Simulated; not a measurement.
# Simulated STM of Cu(111)-(√3×√3)R30°-P, fcc site, part 3 of 3

Wanted: filled- and empty-state images of Cu(111)-(√3×√3)R30°-P, fcc site.

Plane-wave DFT, LDA, built-in PAW (the session's first sound run).

So far, work function, upper face (eV): step 2 (relaxing the slab) 5.56; step 3 (images and spectra) 5.55.

## Step 4: The same run with other settings

Level of this step: plane-wave DFT, LDA, built-in PAW; Tersoff-Hamann images.

A run with a changed input: it repeats the earlier run that gave the images with kpoints.mp_grid.grid from [18, 18, 1] to [4, 4, 1]; its output block differs too.

input.yaml

```yaml
crystal:
  lattice:
    - [4.4213289857, 0.0, 0.0]
    - [2.2106644929, 3.8289832201, 0.0]
    - [0.0, 0.0, 25.1939832337]
  atoms:
    - { symbol: Cu, position: [1.7e-09, 0.0, 0.3373821409] }
    - { symbol: Cu, position: [0.3333333333, 0.3333333317, 0.3373821409] }
    - { symbol: Cu, position: [0.666666665, 0.6666666683, 0.3373821409] }
    - { symbol: Cu, position: [0.0, 0.6666666667, 0.42010961] }
    - { symbol: Cu, position: [0.3333333333, 0.0, 0.42010961] }
    - { symbol: Cu, position: [0.6666666667, 0.3333333333, 0.42010961] }
    - { symbol: Cu, position: [0.0025128353, 0.330820498, 0.4985241819] }
    - { symbol: Cu, position: [0.3333333333, 0.669179502, 0.4985241819] }
    - { symbol: Cu, position: [0.6641538314, 0.0, 0.4985241819] }
    - { symbol: Cu, position: [-0.0224746808, 0.0, 0.5780876726] }
    - { symbol: Cu, position: [0.3333333333, 0.3558080142, 0.5780876726] }
    - { symbol: Cu, position: [0.6891413475, 0.6441919858, 0.5780876726] }
    - { symbol: P, position: [0.3333333333, 1.0, 0.6374144244] }
kpoints:
  mp_grid: { grid: [4, 4, 1] }
hamiltonian:
  xc: lda
scf:
  occupations: { method: fermi_dirac, width: 0.05 }
  convergence: { dr2_threshold: 1.0e-09 }
  n_extra_bands: 26
efield:
  axis: 3
  dipole_correction: true
  ramp_position: 0.97
  ramp_width: 0.06
output:
  band_densities: [{ e_range: [-0.5, 0] }, { e_range: [0, 0.5] }]
  write_potential: true
  write_density: true
  volumetric_format: npy
```

Run with:

```bash
dft run input.yaml --threads 4 --pin off --max-ram 6144MiB --backend cpu --events-out ev --progress --plain --runs-dir out
```

Numbers of over 12 decimals in the logs are rounded to 6 here.

Log:

```text
[...]
Crystal: 13 atoms, lattice volume = 426.514 Å³
Basis set: ecut = 420 eV, 8395 PW (Γ)
Bands: 143, of which v1, the nominal top of the filled ones, is band 117 counted from 1 (116 counted from 0)
Symmetry: 6 space group operations
[...]
k-points: 4 of 16 (time reversal used)
[...]
SCF iter   1: F=—  HF=-79390.923345 eV  |F-HF|=—  |Δ(HF+E_count)|=         —  Δρ=1.30e-2  dr2=1.12e0  ethr=1.77e-3  p=-0.063 e·Å  D=-2.66e-2 V/Å  ΔV_dip=0.67 eV  dr2_dipole=3.89e-1  V_vac-E_F(+/−)=5.64/4.97 eV  ⟨swp⟩=8.8  Hψ=2701  notcnv=0  defer=38
[...]
SCF iter  14: F=-79390.832279 eV  HF=-79390.832279 eV  |F-HF|=1.31e-9  |Δ(HF+E_count)|=   1.60e-9  Δρ=2.06e-7  dr2=1.50e-10  ethr=1.00e-12  p=-0.042 e·Å  D=-1.79e-2 V/Å  ΔV_dip=0.45 eV  dr2_dipole=1.49e-11  V_vac-E_F(+/−)=5.62/5.16 eV  ⟨swp⟩=13.8  Hψ=2458  notcnv=0
SCF 1 converged in 14 iterations: F = -79390.832279 eV  dr2 = 1.50e-10
[...]
SCF converged after 14 iterations
Free energy (F): -79390.832279 eV
[...]
Internal energy: -79390.782620 eV  (E = F + TS)
E sigma→0 (E₀):  -79390.807450 eV
Entropy (-TS):   -0.049660 eV (-3.820 meV/atom)
Fermi energy:    2.367258 eV
Dipole field:    D = -0.017949 V/Å  (p = -0.042306 e·Å, saw-weighted, corrected)
Work function:   Φ+ = 5.6161 eV   Φ− = 5.1639 eV
[...]
--- Band table (eV) ---
  k-point 0: bands = [... 113 lower, 2.3874, 2.4347, 2.4347, 4.6543, 5.5711, 5.6018, 5.6018, 5.9526, ... 22 higher]
  k-point 1: bands = [... 113 lower, 1.9973, 2.1281, 2.3497, 3.1085, 3.2124, 3.5376, 3.9665, 4.4570, ... 22 higher]
  k-point 2: bands = [... 113 lower, 1.0842, 1.3844, 1.6435, 2.4283, 2.5993, 2.9525, 3.3351, 3.7306, ... 22 higher]
  k-point 3: bands = [... 113 lower, 1.0315, 1.2257, 1.2804, 1.9307, 1.9534, 2.6889, 3.5540, 4.0556, ... 22 higher]
--- Band densities, each state counted as filled ---
  window                                       electrons  max residual (eV)  cut levels
  e_range: [-0.5, 0]                            3.750000             7.2e-7           0
  e_range: [0, 0.5]                             1.875000             8.9e-6           0
```

Elapsed: 8.6 s, on 4 threads of Intel Xeon at 2.60GHz (Ice Lake), shared host; peak memory 1.2 GiB.

| quantity | this run | earlier run | difference |
| --- | --- | --- | --- |
| work function, upper face (eV) | 5.616 | 5.550 | 0.066 |
| work function, lower face (eV) | 5.164 | 5.111 | 0.052 |
| dipole along the normal (e·Å) | -0.04231 | -0.04100 | -0.0013 |
| decay constant at -0.5 V (Å⁻¹) | 1.306 | 1.296 | 0.011 |
| corrugation at -0.5 V, setpoint from 3 Å (Å) | 0.6209 | 0.6546 | -0.034 |
| decay constant at +0.5 V (Å⁻¹) | 1.286 | 1.252 | 0.034 |
| corrugation at +0.5 V, setpoint from 3 Å (Å) | 0.8188 | 0.7132 | 0.11 |

What moves beyond 0.01 in its unit (for the dipole 0.5 % and 5e-5 e·Å, for corrugations under 0.1 Å a tenth of their size): corrugation at +0.5 V, setpoint from 3 Å (+0.106 Å), work function, upper face (+0.0665 eV), dipole along the normal (-0.00131 e·Å), work function, lower face (+0.0525 eV) and decay constant at +0.5 V (+0.0339 Å⁻¹), among others.

The change shows in the results, which are not taken further.

## Step 5: The same run with other settings

An input spoilt on purpose, to show how the run answers: it repeats the earlier run that gave the images with scf.occupations from method: fermi_dirac, width: 0.05 to method: fixed, and scf.max_iter set to 80; its output block differs too.

Changes to input.yaml since step 4:

```diff
@@ -20,3 +20,3 @@
 kpoints:
-  mp_grid: { grid: [4, 4, 1] }
+  mp_grid: { grid: [18, 18, 1] }
 hamiltonian:
@@ -24,5 +24,6 @@
 scf:
-  occupations: { method: fermi_dirac, width: 0.05 }
+  occupations: { method: fixed }
   convergence: { dr2_threshold: 1.0e-09 }
   n_extra_bands: 26
+  max_iter: 80
 efield:
```

Log:

```text
Error: inconsistent input (scf.occupations.method, magnetization): a σ = 0 step fill (method: fixed, or a smearing width below the step floor) cannot realise an odd electron count (233) without a locked total moment — the per-k integer fill puts the same N_el/2 bands in each spin channel; set magnetization.spin_polarized: true with magnetization.spin_locking.lock_magnetization: hard and an odd magnetization.initial_magnetization (the unpaired electron then fills one channel), or use a smearing method with a finite width, such as fermi_dirac
```

Run time: 0.1 s. Hardware: 4 threads; peak memory 0.1 GiB.

The input was rejected at the start.

The program's message: “Error: inconsistent input (scf.occupations.method, magnetization): a σ = 0 step fill (method: fixed, or a smearing width below the step floor) cannot realise an odd electron count (233) without a lock …”

The fault put into the input: fixed occupations, which need whole filled bands.

## Step 6: Outcome

```yaml
work_function: 5.55 eV
filled_states_sample_bias_minus_0p1_v_setpoint_the_mean_density_at_3_a: corrugation 0.69 Å, highest over P
filled_states_sample_bias_minus_0p1_v_setpoint_the_mean_density_at_5_a: corrugation 0.18 Å, highest over P
filled_states_sample_bias_minus_0p5_v_setpoint_the_mean_density_at_3_a: corrugation 0.65 Å, highest over P
filled_states_sample_bias_minus_0p5_v_setpoint_the_mean_density_at_5_a: corrugation 0.20 Å, highest over P
filled_states_sample_bias_minus_1_v_setpoint_the_mean_density_at_3_a: corrugation 0.68 Å, highest over P
filled_states_sample_bias_minus_1_v_setpoint_the_mean_density_at_5_a: corrugation 0.22 Å, highest over P
empty_states_sample_bias_plus_0p1_v_setpoint_the_mean_density_at_3_a: corrugation 0.58 Å, highest over P
empty_states_sample_bias_plus_0p1_v_setpoint_the_mean_density_at_5_a: corrugation 0.12 Å, highest over P
empty_states_sample_bias_plus_0p5_v_setpoint_the_mean_density_at_3_a: corrugation 0.71 Å, highest over P
empty_states_sample_bias_plus_0p5_v_setpoint_the_mean_density_at_5_a: corrugation 0.22 Å, highest over P
empty_states_sample_bias_plus_1_v_setpoint_the_mean_density_at_3_a: corrugation 0.72 Å, highest over P
empty_states_sample_bias_plus_1_v_setpoint_the_mean_density_at_5_a: corrugation 0.24 Å, highest over P
```

In words: The bright spots lie over P in the filled states and over P in the empty states, with corrugations from 0.12 to 0.72 Å. Between 3 and 5 Å the density falls as exp(−2κz) with κ from 1.20 to 1.32 Å⁻¹, so the current drops by a factor of 11 to 14 per ångström. Windows of 0.1 eV or less hold few states of the mesh, so their images are sensitive to sampling. The Tersoff-Hamann model takes an s-wave tip and leaves out forces between tip and sample. The in-plane cell was held at the value typed in, not relaxed.

[Logs are printed without paths, hosts, clocks, repeated set-up lines and the standing remarks that a program may print on its own settings, such as how far it seeks lower states.]

[Hosts, paths, dates, database ids (printed as entryN), source tags and the programs' standing remarks are cut or masked in the printed files.]
